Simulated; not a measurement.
# What other settings do to the phonons of Li3LaIn2 (built on the sites of a database entry of Li3LaBi2)

Which inputs matter for the phonons of Li3LaIn2 (built on the sites of a database entry of Li3LaBi2), and which break the run?

Method: DFT PBEsol, scalar-relativistic, plane waves, PAW.

Most raw output is cut from this account.

The structure was built from a prototype and need not be the compound's stable phase.

**1. Set-up**

Symmetry: P-3m1, No. 164, trigonal system. Conventional cell: a = 4.903 Å, b = 4.903 Å, c = 6.593 Å, α = 90.00°, β = 90.00°, γ = 120.00°. Nearest to Li lie 4 In at 2.86 to 2.88 Å and 3 Li at 3.06 Å and 3 La at 3.55 Å. Nearest to Li lie 6 Li at 3.06 Å and 2 La at 3.30 Å and 6 In at 3.30 Å. Nearest to La lie 6 In at 3.25 Å and 8 Li at 3.30 to 3.55 Å. Nearest to In lie 7 Li at 2.86 to 3.30 Å and 3 La at 3.25 Å. Farther neighbours are not listed.

**2. Zone-centre response**

The cell comes from relaxations at this level that are not shown. The zone centre comes first: it holds the modes that light can see, as far as symmetry allows. No field response is asked, since the mesh shows no gap.

Input file input.yaml:

```yaml
crystal:
  lattice:
    - [4.9034678609, 0.0, 0.0]
    - [-2.4517339304, 4.2465277342, 0.0]
    - [0.0, 0.0, 6.5931829754]
  atoms:
    - { symbol: Li, position: [0.3333333333, 0.6666666667, 0.675319603] }
    - { symbol: Li, position: [0.6666666667, 0.3333333333, 0.324680397] }
    - { symbol: Li, position: [0.0, 0.0, 0.5] }
    - { symbol: La, position: [0.0, 0.0, 0.0] }
    - { symbol: In, position: [0.3333333333, 0.6666666667, 0.2421021491] }
    - { symbol: In, position: [0.6666666667, 0.3333333333, 0.7578978509] }
kpoints:
  mp_grid: { grid: [9, 9, 6] }
hamiltonian:
  xc: pbesol
scf:
  occupations: { method: methfessel_paxton, width: 0.2 }
output:
  eigenvalues: true
phonons:
  method: dfpt
```

Command:

```
dft run input.yaml --threads 8 --pin off --max-ram 14336MiB --backend cpu --events-out ev --progress --plain --runs-dir out
```

Elapsed: 74 s, on 8 threads of Arm Neoverse V2, shared host; peak memory 2.5 GiB; 9 min of CPU time.

Numbers from this step:

| Quantity | Value |
| --- | --- |
| volume per atom | 22.88 Å³ |
| gap on the k-mesh | 0 eV |
| sum-rule residual before enforcement | 4.53e-5 eV/Å² |
| point group | -3m |
| highest optical mode at the zone centre (no LO-TO term) | 307.9 cm⁻¹ |
| lowest optical zone-centre mode | 61.52 cm⁻¹ |

Patterns of degenerate modes are one choice out of their space. The modes at Γ (shares of kinetic energy by element, %):

```csv
mode,frequency (cm⁻¹),symmetry,Li %,La %,In %
1,0.0,acoustic,5,36,59
2,0.0,acoustic,5,36,59
3,0.0,acoustic,5,36,59
4,61.5,A1g,2,0,98
5,73.6,Eg,3,0,97
6,73.6,Eg,3,0,97
7,105.4,A2u,2,61,38
8,127.7,Eu,0,63,36
9,127.7,Eu,0,63,36
10,197.6,Eu,96,1,2
11,197.6,Eu,96,1,2
12,240.5,A1g,98,0,2
13,242.6,A2u,95,1,3
14,304.3,Eg,97,0,3
15,304.3,Eg,97,0,3
16,305.3,A2u,98,2,0
17,307.9,Eu,98,0,2
18,307.9,Eu,98,0,2
```

Displacements in mode 4 (61.5 cm⁻¹), the largest set to 1:
```
Li1  0.00  0.00 -0.60
Li2  0.00  0.00  0.60
Li3  0.00  0.00  0.00
La4  0.00  0.00  0.00
In5  0.00  0.00 -1.00
In6  0.00  0.00  1.00
```

Displacements in mode 17 (307.9 cm⁻¹), the largest set to 1:
```
Li1  0.00  1.00  0.00
Li2  0.00  1.00  0.00
Li3  0.00 -0.53  0.00
La4  0.00 -0.01  0.00
In5  0.00 -0.04  0.00
In6  0.00 -0.04  0.00
```

Before it was imposed, the acoustic sum rule was missed by 4.5e-5 eV/Å². Small misses are needed for a sound result but don't prove that mesh and cutoff are converged. The lowest optical mode is real, 61.5 cm⁻¹.

**3. Phonons on a q mesh**

Stability and thermal properties need the whole zone. Linear response on a 3×3×2 q mesh gives force constants as far as a supercell of that size would.

input.yaml: that of step 2 with these lines changed.

```diff
@@ -22 +22,9 @@
   method: dfpt
+  qmesh: [3, 3, 2]
+  temperatures: { t_max: 1000, t_step: 50 }
+  qpath:
+    path:
+      - [[0.0, 0.0, 0.0], [0.5, 0.0, 0.0], [0.33333333, 0.33333333, 0.0], [0.0, 0.0, 0.0], [0.0, 0.0, 0.5], [0.5, 0.0, 0.5], [0.33333333, 0.33333333, 0.5], [0.0, 0.0, 0.5]]
+      - [[0.5, 0.0, 0.5], [0.5, 0.0, 0.0]]
+      - [[0.33333333, 0.33333333, 0.5], [0.33333333, 0.33333333, 0.0]]
+    npoints: 10
```

It took 11 min on 8 threads; peak memory 3.3 GiB; 86 min of CPU time.

This step gave:

- sum-rule residual before enforcement: 4.57e-5 eV/Å²
- lowest frequency on the path: -36.16 cm⁻¹
- highest frequency on the path or at a solved wavevector: 332.8 cm⁻¹
- lowest mode on the q mesh (acoustic modes at Γ apart): -25.06 cm⁻¹

Frequencies (cm⁻¹) solved at each irreducible wavevector; negative means imaginary. Frequencies by wavevector, by row:

```csv
q in reciprocal lattice units,star,mode 1,mode 2,mode 3,mode 4,mode 16,mode 17,mode 18
0 0 0,1,0,0,0,61.5,305.3,307.9,307.9
0 0 -0.5,1,22.4,22.4,40.3,57.2,303.4,315.3,315.3
0 0.3333 0,6,18.4,39.5,43.1,69.5,305.9,320,320.3
0 0.3333 -0.5,6,-25.1,35.1,39.7,63,308.9,315.5,317.1
0.3333 0.3333 0,2,33.3,33.3,58.6,78.1,300.4,301.2,332.8
0.3333 0.3333 -0.5,2,-21.4,-21.4,56.7,75.5,303,305,325.2
```

Symmetry leaves 6 wavevectors to solve. The lowest mode among them, the acoustic zeros apart, lies at q = (0, 0.333, -0.5) and is imaginary, 25.1i cm⁻¹, so the energy falls along it. Between them the interpolated path dips to 36i cm⁻¹.

**4. Test: SCF threshold 1e-05 eV**

The change under test: SCF threshold 1e-05 eV. Left out, the threshold of a response run is 1e-10 eV or tighter, since second derivatives need a tighter ground state than energies do; the typed value is looser. Against the base run the input also has a 2×2×2 q mesh, a 10×10×6 k mesh and a cap on SCF iterations.

input.yaml: that of step 3 with these lines changed.

```diff
@@ -13,3 +13,3 @@
 kpoints:
-  mp_grid: { grid: [9, 9, 6] }
+  mp_grid: { grid: [10, 10, 6] }
 hamiltonian:
@@ -18,2 +18,4 @@
   occupations: { method: methfessel_paxton, width: 0.2 }
+  max_iter: 70
+  convergence: { dr2_threshold: 1.0e-05 }
 output:
@@ -22,3 +24,3 @@
   method: dfpt
-  qmesh: [3, 3, 2]
+  qmesh: [2, 2, 2]
   temperatures: { t_max: 1000, t_step: 50 }
```

Elapsed: 4 min, on 8 threads; peak memory 2.3 GiB.

The run was cut off at its time limit.

The program's message: “Warning: rende”

The fault put into the input: an SCF threshold too loose for phonons.

**5. Test: a typed displacement of 0.002 Å**

The change under test: a typed displacement of 0.002 Å. A short step drowns in force noise and a long one picks up anharmonic terms. Against the base run the input also has finite displacements, to which this key belongs, in place of linear response, in the unit cell.

input.yaml, the sections that differ from step 4:

```yaml
kpoints:
  mp_grid: { grid: [9, 9, 6] }
scf:
  occupations: { method: methfessel_paxton, width: 0.2 }
phonons:
  method: fd
  supercell: [1, 1, 1]
  amplitude: 0.002
# crystal, hamiltonian, output: as in step 4
```

It took 36 s on 8 threads; peak memory 0.9 GiB; 4.6 min of CPU time.

This step gave:

```
sum-rule residual before enforcement                    : 3.44e-4 eV/Å²
highest optical mode at the zone centre (no LO-TO term) : 307.8 cm⁻¹
lowest optical zone-centre mode                         : 61.53 cm⁻¹
```

Patterns of degenerate modes are one choice out of their space. The modes at Γ (shares of kinetic energy by element, %):

```csv
mode,frequency (cm⁻¹),symmetry,Li %,La %,In %
1,0.0,acoustic,5,36,59
2,0.0,acoustic,5,36,59
3,0.0,acoustic,5,36,59
4,61.5,A1g,2,0,98
5,73.6,Eg,3,0,97
6,73.6,Eg,3,0,97
7,105.4,A2u,2,61,38
8,127.7,Eu,0,63,36
9,127.7,Eu,0,63,36
10,197.5,Eu,96,1,2
11,197.5,Eu,96,1,2
12,240.5,A1g,98,0,2
13,242.6,A2u,95,1,3
14,304.3,Eg,97,0,3
15,304.3,Eg,97,0,3
16,305.4,A2u,98,2,0
17,307.8,Eu,98,0,2
18,307.8,Eu,98,0,2
```

With finite displacements and a typed displacement of 0.002 Å in place of linear response, the modes at Γ move by less than 0.1 cm⁻¹.

**6. Summary of results**

| Item | Value |
| --- | --- |
| highest optical mode at the zone centre (no LO-TO term), base | 308 cm⁻¹ |
| lowest optical zone-centre mode, base | 61.5 cm⁻¹ |
| highest optical mode at the zone centre (no LO-TO term), a typed displacement of 0.002 Å | 308 cm⁻¹ |
| lowest optical zone-centre mode, a typed displacement of 0.002 Å | 61.5 cm⁻¹ |

With SCF threshold 1e-05 eV the run was stopped at its time limit after 240 s, which says nothing on the setting. With finite displacements and a typed displacement of 0.002 Å in place of linear response, the modes at Γ move by less than 0.1 cm⁻¹. The base run itself has imaginary modes: it ran to its end, but the structure is not a minimum. With no gap, or one that is small against the smearing, the frequencies hang on the k mesh and the smearing, most of all near Kohn anomalies. Spin-orbit coupling is left out, which can matter for the heavy elements here. A phonon run warned that its eigensolver left some bands unconverged in a pass. The starting cell was built on a prototype and not taken from a measurement, so the phase need not exist. These are harmonic frequencies at zero temperature: anharmonic shifts, linewidths and thermal expansion are left out.

[Logs are printed without paths, hosts, clocks, repeated set-up lines and the standing remarks that a program may print on its own settings, such as how far it seeks lower states.]

[Hosts, paths, dates, database ids (printed as entryN), source tags and the programs' standing remarks are cut or masked in the printed files.]
